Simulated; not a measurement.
# How well the gap of SnO2 (Pnnm) can be computed, part 2 of 3

Wanted: the gap of SnO2 (Pnnm) by functionals, hybrids and G0W0, carried to the basis limit, with what remains uncertain.

Density functionals, hybrids, G0W0, plane waves, PAW. Known limits of the many-body steps: not at the basis limit; no spin-orbit coupling; coarse k mesh.

So far. Step 5 (HSE06): The gap stands +1.75 eV against LDA. Step 6 (PBE0): The gap stands +2.46 eV against LDA.

In doubt: masses and optical values from hybrid runs of this build are listed as unsure (step 12), which bears on the screening that GW takes from such a start.

**7. Dielectric tensor**

ε∞ sets how strongly the crystal screens. Perturbation theory gives it with local fields and without a sum over empty bands.

This step: dielectric response by perturbation theory, LDA, plane waves, PAW; PAW set soft_1.

The input, input.yaml:

```yaml
crystal:
  lattice:
    - [4.788004, 0.0, 0.0]
    - [0.0, 4.866582, 0.0]
    - [0.0, 0.0, 3.240898]
  atoms:
    - { symbol: Sn, position: [0.5, 0.5, 0.5] }
    - { symbol: Sn, position: [0.0, 0.0, 0.0] }
    - { symbol: O, position: [0.291855, 0.321042, 0.0] }
    - { symbol: O, position: [0.791855, 0.178958, 0.5] }
    - { symbol: O, position: [0.208145, 0.821042, 0.5] }
    - { symbol: O, position: [0.708145, 0.678958, 0.0] }
kpoints:
  mp_grid: { grid: [4, 4, 6] }
hamiltonian:
  xc: lda
  pseudopotentials: { kind: paw, paw: { folder: soft_1 }, xc_functional: pbe }
scf:
  occupations: { method: fixed }
dielectric: {}
```

Command:

```sh
$ dft run input.yaml --threads 2 --pin off --max-ram 92160MiB --backend cuda --events-out ev --progress --plain --runs-dir out --devices 1 --max-vram 13GiB
```

Numbers of over 12 decimals in the logs are rounded to 6 here.

Log:

```text
GPUs: using 1 of 1 available (devices: 1).
[...]
GPU FFT provider: cuFFT
GPU libraries: cuBLAS 13.8.2, cuFFT 12.4.0, cuSOLVER 12.3.4
Crystal: 6 atoms, lattice volume = 75.517 Å³
Basis set: ecut = 420 eV, 1479 PW (Γ), exchange–correlation on 72×72×48 points (8 copies of the dense FFT grid, shifted against one another)
Bands: 32, of which v1, the nominal top of the filled ones, is band 26 counted from 1 (25 counted from 0)
Symmetry: 8 space group operations
k-points: 52 of 96 (irreducible under 1 space group operation, time reversal used)
[...]
GPU buffer pool allocated for 31104 grid points (all kernels)
[...]
SCF iter   1: F=—  HF=-13980.942502 eV  |F-HF|=—  |Δ(HF+E_count)|=         —  Δρ=6.33e-2  dr2=2.14e0  ethr=3.10e-3  ⟨swp⟩=4.0  Hψ=6435  notcnv=0  defer=206
[...]
SCF iter   9: F=-13980.355598 eV  HF=-13980.355598 eV  |F-HF|=2.18e-11  |Δ(HF+E_count)|=  1.62e-10  Δρ=3.80e-7  dr2=8.82e-11  ethr=1.00e-12  ⟨swp⟩=9.6  Hψ=8077  notcnv=0
SCF 1 converged in 9 iterations: F = -13980.355598 eV  dr2 = 8.82e-11
[...]
the response reads at least the filled bands of the reference SCF and the lowest empty band at each k-point, and that SCF's band table does not vouch for those bands. The notice of the band table in this run's record says why
[...]
SCF converged after 9 iterations
Free energy (F): -13980.355598 eV
[...]
Internal energy: -13980.355598 eV  (E = F + TS)
E sigma→0 (E₀):  -13980.355598 eV
Fermi energy:    8.285799 eV
[...]
--- Band table (eV; the first three rows and the last of 52) ---
  k-point 0: bands = [... 22 lower, 7.1392, 7.6611, 7.6670, 8.2858, 8.9713, 13.8098, 14.1552, 14.3076, ... 2 higher]
  k-point 1: bands = [... 22 lower, 6.2950, 7.6537, 7.6911, 8.1452, 10.4634, 14.2512, 15.1958, 15.3372, ... 2 higher]
  k-point 2: bands = [... 22 lower, 6.1088, 7.4119, 7.5110, 7.5857, 12.4108, 14.4657, 16.6158, 17.1365, ... 2 higher]
  k-point 51: bands = [... 22 lower, 7.4474, 7.4474, 7.6328, 7.6328, 12.5263, 12.5263, 16.7214, 16.7214, ... 2 higher]
--- Dielectric response (ions clamped): 3 representative field directions + reference, inside a basis on a mesh of 640 k-points (Σ response iterations 18) ---
  ε∞ (high-frequency dielectric tensor):
        4.994097     0.000000     0.000000
        0.000000     4.986871     0.000000
        0.000000     0.000000     5.257928
  Born effective charges Z* (e; rows j = field, columns β = displacement):
    site 0:
         4.09117   -0.73860    0.00000
        -0.34770    4.21061    0.00000
         0.00000    0.00000    4.56635
    site 1:
         4.09117    0.73860    0.00000
         0.34770    4.21061    0.00000
[...]
site 2:
[...]
site 3:
[...]
site 4:
[...]
0.00000    0.00000   -2.28317
    site 5:
        -2.04559   -0.76420    0.00000
        -0.81431   -2.10530    0.00000
         0.00000    0.00000   -2.28317
  Z* charge neutrality: 8.224e-3 e pre-enforcement
  solved inside a basis spanned on kpoints, on 8×8×10 k-points transformed towards the longest dipole: ε∞ is read to err by 2.3e-2, Z* by 2.6e-2 e (field_mesh: kpoints solves on kpoints); Z* is corrected for what the basis lacks
```

Wall time 45 s (1 × NVIDIA H100 80GB HBM3 (shared by 6 runs) with 2 threads of AMD EPYC 7R13 (Zen 3), shared host); peak memory 1.9 GiB; 49 s of CPU time.

This step gave:

* stated error of ε∞: 0.023

One over ε∞ averages 0.20, somewhat under the quarter of exact exchange in PBE0.

High-frequency dielectric tensor:

```
4.99 0.00 0.00
0.00 4.99 0.00
0.00 0.00 5.26
```

**8. G0W0, 4×4×6 mesh, 98 empty bands, screening to 69 eV, PAW set soft_1 files**

G0W0 replaces the xc potential by the self-energy, built once from these orbitals. Only a window of levels is corrected, while the sums run over the empty bands that the input names. This step takes PAW set soft_1 files.

This step: G0W0 on LDA, plane waves, PAW; PAW set soft_1.

Edit input.yaml of step 7 so:

```diff
@@ -19,2 +19,7 @@
   occupations: { method: fixed }
-dielectric: {}
+gw:
+  n_empty_bands: 98
+  ecut_chi: 69
+  qp_bands: [v2, c2]
+  qp_kpoints: band_edges
+  screening: { model: contour_deformation }
```

Log:

```text
GPUs: using 1 of 1 available (devices: 1).
[...]
GPU FFT provider: cuFFT
GPU libraries: cuBLAS 13.8.2, cuFFT 12.4.0, cuSOLVER 12.3.4
Crystal: 6 atoms, lattice volume = 75.517 Å³
Basis set: ecut = 420 eV, 1479 PW (Γ)
Bands: 32, of which v1, the nominal top of the filled ones, is band 26 counted from 1 (25 counted from 0)
Symmetry: 8 space group operations
[...]
k-points: 36 of 96
[...]
24    28     12.0042   -15.1322    -3.5121   -20.0785  0.7822    13.5155    13.4384  root ?
    35    25      7.6328   -26.4266     5.7244   -20.3367  0.7190     7.2616     7.2673  root
    35    26      7.6328   -26.4266     5.7244   -20.3367  0.7190     7.2616     7.2673  root
    35    27     12.5262   -13.6041    -3.8961   -19.1493  0.7908    14.1915    14.1753  root ?
    35    28     12.5262   -13.6041    -3.8961   -19.1493  0.7908    14.1915    14.1753  root ?
[key lines of the parts left out:]
SCF converged after 7 iterations
Free energy (F): -13980.355595 eV
Fermi energy:    8.285784 eV
```

The job ended after 28 s (1 × NVIDIA H100 80GB HBM3 (shared by 6 runs) with 2 threads; peak memory 1.2 GiB).

Numbers from this step:

| Quantity | Value |
| --- | --- |
| bands summed | 124 |
| RPA ε∞ on this mesh (eigenvalues) | 5.268, 5.557, 5.581 |
| plane waves in the screening matrix | 97 |
| G0W0 gap on the mesh | 1.873 eV |
| k of the valence top | 0, 0, 0 |
| k of the conduction bottom | 0, 0, 0 |
| starting gap on the mesh | 0.6854 eV |
| least direct G0W0 gap on the computed points | 1.873 eV |

The gap on the mesh goes from 0.69 eV to 1.87 eV, a correction of +1.19 eV. Between the two edge states, bare exchange in place of the xc potential would open the gap by 8.59 eV, and correlation takes back 7.40 eV.

**9. G0W0, 4×4×6 mesh, 277 empty bands, screening to 138 eV, PAW set soft_1 files**

Bands and screening cutoff are moved together, since each hides the error of the other.

Edit input.yaml of step 8 so:

```diff
@@ -20,4 +20,4 @@
 gw:
-  n_empty_bands: 98
-  ecut_chi: 69
+  n_empty_bands: 277
+  ecut_chi: 138
   qp_bands: [v2, c2]
```

Log:

```text
GPUs: using 1 of 1 available (devices: 1).
[...]
GPU FFT provider: cuFFT
GPU libraries: cuBLAS 13.8.2, cuFFT 12.4.0, cuSOLVER 12.3.4
Crystal: 6 atoms, lattice volume = 75.517 Å³
Basis set: ecut = 420 eV, 1479 PW (Γ)
Bands: 32, of which v1, the nominal top of the filled ones, is band 26 counted from 1 (25 counted from 0)
Symmetry: 8 space group operations
[...]
k-points: 36 of 96
[...]
1    28     14.2511   -13.5293    -5.0142   -19.8787  0.7574    15.6534    15.5864  root
[...]
35    25      7.6328   -26.4266     5.4712   -20.3367  0.7143     6.9905     7.0140  root
    35    26      7.6328   -26.4266     5.4712   -20.3367  0.7143     6.9905     7.0140  root
    35    27     12.5262   -13.6041    -4.3394   -19.1493  0.7859    13.7946    13.7321  root
    35    28     12.5262   -13.6041    -4.3394   -19.1493  0.7859    13.7946    13.7321  root
[key lines of the parts left out:]
SCF converged after 7 iterations
Free energy (F): -13980.355595 eV
Fermi energy:    8.285784 eV
```

Elapsed: 88 s, on 1 × NVIDIA H100 80GB HBM3 (shared by 6 runs) with 2 threads; peak memory 1.8 GiB.

This step gave:

| Quantity | Value |
| --- | --- |
| bands summed | 303 |
| RPA ε∞ on this mesh (eigenvalues) | 5.182, 5.449, 5.475 |
| plane waves in the screening matrix | 275 |
| G0W0 gap on the mesh | 1.930 eV |
| k of the valence top | 0, 0, 0 |
| k of the conduction bottom | 0, 0, 0 |
| starting gap on the mesh | 0.6854 eV |
| least direct G0W0 gap on the computed points | 1.930 eV |

Against the run with 4×4×6 mesh, 98 empty bands, screening to 69 eV, PAW set soft_1 files, the gap moves by +0.06 eV.

**10. G0W0, 4×4×6 mesh, 598 empty bands, screening to 230 eV, PAW set soft_1 files**

Edit input.yaml of step 9 so:

```diff
@@ -20,4 +20,4 @@
 gw:
-  n_empty_bands: 277
-  ecut_chi: 138
+  n_empty_bands: 598
+  ecut_chi: 230.0
   qp_bands: [v2, c2]
```

Log:

```text
GPUs: using 1 of 1 available (devices: 1).
[...]
GPU FFT provider: cuFFT
GPU libraries: cuBLAS 13.8.2, cuFFT 12.4.0, cuSOLVER 12.3.4
Crystal: 6 atoms, lattice volume = 75.517 Å³
Basis set: ecut = 420 eV, 1479 PW (Γ)
Bands: 32, of which v1, the nominal top of the filled ones, is band 26 counted from 1 (25 counted from 0)
Symmetry: 8 space group operations
[...]
k-points: 36 of 96
[...]
GPU buffer pool allocated for 31104 grid points (all kernels)
[...]
SCF iter   1: F=—  HF=-13980.942826 eV  |F-HF|=—  |Δ(HF+E_count)|=         —  Δρ=6.33e-2  dr2=2.14e0  ethr=3.10e-3  ⟨swp⟩=4.0  Hψ=4455  notcnv=0  defer=142
[...]
SCF iter   7: F=-13980.355595 eV  HF=-13980.355595 eV  |F-HF|=1.82e-8  |Δ(HF+E_count)|=   4.42e-7  Δρ=9.19e-6  dr2=7.53e-8  ethr=1.92e-10  ⟨swp⟩=8.2  Hψ=5222  notcnv=0
SCF 1 converged in 7 iterations: F = -13980.355595 eV  dr2 = 7.53e-8
[...]
G₀W₀ screening: q 1/36
[... further progress lines ...]
SCF converged after 7 iterations
Free energy (F): -13980.355595 eV
[...]
Internal energy: -13980.355595 eV  (E = F + TS)
E sigma→0 (E₀):  -13980.355595 eV
Fermi energy:    8.285784 eV
[...]
--- Band table (eV; the first three rows and the last of 36) ---
  k-point 0: bands = [... 22 lower, 7.1392, 7.6611, 7.6670, 8.2858, 8.9712, 13.8098, 14.1552, 14.3075, ... 2 higher]
  k-point 1: bands = [... 22 lower, 6.2949, 7.6537, 7.6911, 8.1452, 10.4633, 14.2511, 15.1957, 15.3372, ... 2 higher]
  k-point 2: bands = [... 22 lower, 6.1088, 7.4119, 7.5109, 7.5857, 12.4108, 14.4656, 16.6157, 17.1365, ... 2 higher]
  k-point 35: bands = [... 22 lower, 7.4474, 7.4474, 7.6328, 7.6328, 12.5262, 12.5262, 16.7214, 16.7214, ... 2 higher]
[...]
0    25      7.6670   -26.1688     4.6870   -20.7791  0.7180     6.9428     6.9643  root
     0    26      8.2858   -26.1100     4.4897   -20.9163  0.7269     7.5576     7.5818  root
     0    27      8.9712   -15.7346    -2.8345   -19.1296  0.7902     9.5394     9.5316  root
     0    28     13.8098   -12.5555    -5.0297   -18.6394  0.7648    14.8985    14.8640  root
     1    25      7.6911   -26.3322     4.7182   -20.9075  0.7186     6.9561     6.9845  root
     1    26      8.1452   -26.6349     5.0854   -20.7532  0.7178     7.3274     7.3489  root
     1    27     10.4633   -16.1749    -3.2890   -20.2141  0.7800    11.2286    11.2135  root
     1    28     14.2511   -13.5293    -5.2116   -19.8787  0.7552    15.4354    15.3890  root
     3    25      7.2444   -26.0495     5.2531   -19.9605  0.7054     6.3828     6.4085  root
     3    26      7.2444   -26.0495     5.2531   -19.9605  0.7054     6.3828     6.4085  root
     3    27     13.7381   -14.9216    -4.9878   -21.0747  0.7579    14.9594    14.9034  root
     3    28     13.7381   -14.9216    -4.9878   -21.0747  0.7579    14.9594    14.9034  root
     4    25      7.6907   -26.2555     4.7320   -20.8230  0.7179     6.9568     6.9902  root
     4    26      7.9834   -26.2385     4.9744   -20.4726  0.7175     7.1728     7.1920  root
     4    27     10.3172   -16.3112    -3.0685   -20.0583  0.7805    11.0154    10.9958  root
     4    28     13.3997   -13.5091    -4.7435   -19.2672  0.7687    14.4519    14.4144  root
     5    25      7.6628   -26.3112     4.7553   -20.8338  0.7176     6.9161     6.9407  root
     5    26      7.9572   -26.4197     5.0290   -20.5988  0.7168     7.1430     7.1653  root
     5    27     11.1830   -15.9017    -3.6199   -20.3524  0.7791    12.0371    12.0138  root
     5    28     13.9002   -14.2426    -5.0068   -20.3536  0.7546    15.0486    15.0044  root
     8    25      7.7301   -26.2753     4.8209   -20.7218  0.7171     6.9650     6.9974  root
     8    26      7.7301   -26.2753     4.8209   -20.7218  0.7171     6.9650     6.9974  root
     8    27     12.1644   -15.2781    -4.0514   -20.2464  0.7705    13.1045    13.0813  root
     8    28     12.1644   -15.2781    -4.0514   -20.2464  0.7705    13.1045    13.0813  root
[...]
24    25      7.8528   -26.3020     4.9138   -20.6335  0.7167     7.0695     7.0982  root
    24    26      7.8528   -26.3020     4.9138   -20.6335  0.7167     7.0695     7.0982  root
    24    27     12.0042   -15.1322    -4.0428   -20.0785  0.7738    12.9354    12.9076  root
    24    28     12.0042   -15.1322    -4.0428   -20.0785  0.7738    12.9354    12.9076  root
    35    25      7.6328   -26.4266     5.2635   -20.3367  0.7117     6.7797     6.8064  root
    35    26      7.6328   -26.4266     5.2635   -20.3367  0.7117     6.7797     6.8064  root
    35    27     12.5262   -13.6041    -4.5228   -19.1493  0.7838    13.5880    13.5486  root
    35    28     12.5262   -13.6041    -4.5228   -19.1493  0.7838    13.5880    13.5486  root
```

Run time: 72 s. Hardware: 1 × NVIDIA H100 80GB HBM3 (shared by 6 runs) with 2 threads; peak memory 4 GiB.

This step gave:

```
bands summed                                 : 624
RPA ε∞ on this mesh (eigenvalues)            : 5.140, 5.409, 5.435
plane waves in the screening matrix          : 583
q-points in the mesh                         : 96
G0W0 gap on the mesh                         : 1.950 eV
k of the valence top                         : 0, 0, 0
k of the conduction bottom                   : 0, 0, 0
starting gap on the mesh                     : 0.6854 eV
Z at the valence top                         : 0.7269
Z at the conduction bottom                   : 0.7902
least direct G0W0 gap on the computed points : 1.950 eV
```

Against the run with 4×4×6 mesh, 277 empty bands, screening to 138 eV, PAW set soft_1 files, the gap moves by +0.02 eV.

Limits: finite bands, cutoff and mesh; no spin-orbit coupling; coarse k mesh. v1 is the top filled band, c1 the lowest empty one. Levels before and after the correction, in eV, zero at the valence-band top of each column:

```tsv
	conduction bottom	valence top
Kohn-Sham	0.69	0.00
G0W0	1.95	0.00
```

```tsv
	level	occupation	energy (eV)
Kohn-Sham	Γ v2	2	-0.619
Kohn-Sham	Γ v1	2	0.000
Kohn-Sham	Γ c1	0	0.685
Kohn-Sham	Γ c2	0	5.524
G0W0	Γ v2	2	-0.617
G0W0	Γ v1	2	0.000
G0W0	Γ c1	0	1.950
G0W0	Γ c2	0	7.282
```

How the two edges are built up, in eV (the quasiparticle level is the starting level plus Σx plus Σc less Vxc):

```tsv
run	edge	start	Σx	Σc	Vxc	Z	QP
124 bands	valence top	8.29	-26.11	4.99	-20.92	0.73	8.08
124 bands	conduction bottom	8.97	-15.73	-2.41	-19.13	0.80	9.95
303 bands	valence top	8.29	-26.11	4.70	-20.92	0.73	7.80
303 bands	conduction bottom	8.97	-15.73	-2.64	-19.13	0.79	9.73
624 bands	valence top	8.29	-26.11	4.49	-20.92	0.73	7.58
624 bands	conduction bottom	8.97	-15.73	-2.83	-19.13	0.79	9.53
```

**11. G0W0@LDA, 4×4×4 mesh, 277 empty bands, screening to 138 eV, PAW set soft_1 files**

A second mesh at equal bands and cutoff isolates the sampling error. Bands and cutoff differ from the step before, so it is read against an earlier run that matches them.

Edit input.yaml of step 10 so:

```diff
@@ -13,3 +13,3 @@
 kpoints:
-  mp_grid: { grid: [4, 4, 6] }
+  mp_grid: { grid: [4, 4, 4] }
 hamiltonian:
@@ -20,4 +20,4 @@
 gw:
-  n_empty_bands: 598
-  ecut_chi: 230.0
+  n_empty_bands: 277
+  ecut_chi: 138
   qp_bands: [v2, c2]
```

Log:

```text
GPUs: using 1 of 1 available (devices: 1).
[...]
GPU FFT provider: cuFFT
GPU libraries: cuBLAS 13.8.2, cuFFT 12.4.0, cuSOLVER 12.3.4
Crystal: 6 atoms, lattice volume = 75.517 Å³
Basis set: ecut = 420 eV, 1479 PW (Γ)
Bands: 32, of which v1, the nominal top of the filled ones, is band 26 counted from 1 (25 counted from 0)
Symmetry: 8 space group operations
[...]
k-points: 27 of 64
[...]
13    28     13.7632   -14.5191    -4.8057   -20.6428  0.7625    15.1638    15.0811  root ?
[...]
26    25      7.6338   -26.4217     5.4816   -20.3357  0.7103     7.0074     7.0294  root
    26    26      7.6338   -26.4217     5.4816   -20.3357  0.7103     7.0074     7.0294  root
    26    27     12.5276   -13.6050    -4.3644   -19.1494  0.7827    13.7806    13.7076  root
    26    28     12.5276   -13.6050    -4.3644   -19.1494  0.7827    13.7806    13.7076  root
[key lines of the parts left out:]
SCF converged after 7 iterations
Free energy (F): -13980.346462 eV
Fermi energy:    8.287181 eV
```

Wall time 53 s (1 × NVIDIA H100 80GB HBM3 (shared by 6 runs) with 2 threads); peak memory 1.6 GiB.

This step gave:

```yaml
bands_summed: 303
rpa_eps_infinity_on_this_mesh_eigenvalues: 5.433, 5.880, 5.913
plane_waves_in_the_screening_matrix: 275
g0w0_gap_on_the_mesh: 1.909 eV
k_of_the_valence_top: 0, 0, 0
k_of_the_conduction_bottom: 0, 0, 0
starting_gap_on_the_mesh: 0.6843 eV
least_direct_g0w0_gap_on_the_computed_points: 1.909 eV
```

Against the run with 4×4×6 mesh, 277 empty bands, screening to 138 eV, PAW set soft_1 files, the gap moves by −0.02 eV.

**12. G0W0@HSE06, 4×4×6 mesh, 277 empty bands, screening to 138 eV, PAW set soft_1 files**

The same correction from a different start measures what one shot leaves open.

This step: G0W0 on HSE06, plane waves, PAW; PAW set soft_1.

Edit input.yaml of step 11 so:

```diff
@@ -13,6 +13,6 @@
 kpoints:
-  mp_grid: { grid: [4, 4, 4] }
+  mp_grid: { grid: [4, 4, 6] }
 hamiltonian:
-  xc: lda
-  pseudopotentials: { kind: paw, paw: { folder: soft_1 }, xc_functional: pbe }
+  xc: hse06
+  pseudopotentials: { kind: paw, paw: { folder: soft_1 } }
 scf:
```

Log:

```text
GPUs: using 1 of 1 available (devices: 1).
[...]
GPU FFT provider: cuFFT
GPU libraries: cuBLAS 13.8.2, cuFFT 12.4.0, cuSOLVER 12.3.4
Crystal: 6 atoms, lattice volume = 75.517 Å³
Basis set: ecut = 420 eV, 1479 PW (Γ)
Bands: 32, of which v1, the nominal top of the filled ones, is band 26 counted from 1 (25 counted from 0)
Symmetry: 8 space group operations
[...]
k-points: 36 of 96
[...]
1    27     11.3194   -14.8816    -3.2095   -18.7997  0.8338    12.0311    12.0281  root
     1    28     15.6309   -12.6646    -4.4736   -17.8988  0.8168    16.3978    16.3915  root
[...]
35    25      6.6218   -26.5435     4.8342   -21.6700  0.7736     6.5825     6.5825  root
    35    26      6.6218   -26.5435     4.8342   -21.6700  0.7736     6.5825     6.5825  root
    35    27     13.7032   -12.7587    -4.0389   -17.5222  0.8350    14.4319    14.4279  root
    35    28     13.7032   -12.7587    -4.0389   -17.5222  0.8350    14.4319    14.4279  root
[key lines of the parts left out:]
Free energy (F): -14325.576321 eV
Fermi energy:    7.372621 eV
```

Run time: 2 min. Hardware: 1 × NVIDIA H100 80GB HBM3 (shared by 6 runs) with 2 threads; peak memory 2.2 GiB.

Numbers from this step:

```yaml
bands_summed: 303
rpa_eps_infinity_on_this_mesh_eigenvalues: 3.518, 3.547, 3.842
plane_waves_in_the_screening_matrix: 275
g0w0_gap_on_the_mesh: 2.958 eV
k_of_the_valence_top: 0, 0, 0
k_of_the_conduction_bottom: 0, 0, 0
starting_gap_on_the_mesh: 2.425 eV
least_direct_g0w0_gap_on_the_computed_points: 2.958 eV
```

Against the run with 4×4×6 mesh, 277 empty bands, screening to 138 eV, PAW set soft_1 files on LDA, the gap moves by +1.03 eV, while the start moved by +1.74 eV.

[end of part 2 of 3]

[Paths, hosts, dates, memory and timing lines, banners, echoed tables and standing remarks are left out of the program output.]

[Logs are printed without paths, hosts, clocks, repeated set-up lines and the standing remarks that a program may print on its own settings, such as how far it seeks lower states.]

[Runs of the session that timed out or met a known fault of the program may be left out.]

[Cells called generated may have been cut or substituted from an entry of the Crystallography Open Database or the Materials Project.]

[Hosts, paths, dates, database ids (printed as entryN), source tags and the programs' standing remarks are cut or masked in the printed files.]
